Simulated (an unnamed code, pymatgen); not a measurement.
# HfTc₃: calculated diffraction lines

Space group Pm-3m (no. 221), a = 3.9842 Å.

| site | atom | x | y | z |
| --- | --- | --- | --- | --- |
| 1a | Hf | 0 | 0 | 0 |
| 3c | Tc | 1/2 | 1/2 | 0 |

A made-up structure: cell and coordinates come from a r2SCAN relaxation of a made-up starting structure.

Predict the lines for neutrons of λ = 2.41 Å, 10° to 90° (all lines), with no thermal factor.

| 2θ (°) | d (Å) | I | hkl |
| --- | --- | --- | --- |
| 35.209 | 3.9842 | 0.2 | 100 |
| 50.646 | 2.8172 | 0.2 | 110 |
| 63.182 | 2.3003 | 100.0 | 111 |
| 74.442 | 1.9921 | 60.2 | 200 |
| 85.109 | 1.7818 | 0.2 | 210 |

The strongest lines are 111 at 63.18°, 200 at 74.44° and 100 at 35.21°. Calculated with pymatgen: kinematic powder neutron diffraction, constant wavelength, bound coherent scattering lengths of natural elements, Lorentz factor 1/(sin² θ cos θ), nuclear scattering alone.

Intensity goes as |F|² × multiplicity × Lorentz factor, with F = Σ b exp(−B s²) × Σ exp 2πi(hx + ky + lz) over the elements, s = sin θ/λ (b in fm):

| hkl | s (Å⁻¹) | Hf: b·T × phase sum | Tc: b·T × phase sum | abs F | m | L | I |
| --- | --- | --- | --- | --- | --- | --- | --- |
| 111 | 0.217 | 7.70 × (1.00) | 6.80 × (3.00) | 28.1 | 8 | 4.3 | 100.0 |
| 110 | 0.177 | 7.70 × (1.00) | 6.80 × (-1.00) | 0.9 | 12 | 6.0 | 0.2 |
| 210 | 0.281 | 7.70 × (1.00) | 6.80 × (-1.00) | 0.9 | 24 | 3.0 | 0.2 |

For 111, |F| is 100 % of what all atoms in phase would give; for 110 it is 3 %.

What the underlying runs cost (HfTc3), all on 4 threads of Arm Neoverse V1, shared host:

| program | run | level | atoms | k-mesh | cutoff | wall time |
| --- | --- | --- | --- | --- | --- | --- |
| pymatgen | neutron powder pattern | – | – | – | – | 1.7 s |
| unnamed code | cell relaxation | r2SCAN | 4 | 7×7×7 | 500 eV | 10 s |

[A formula made up here can match a known compound.]
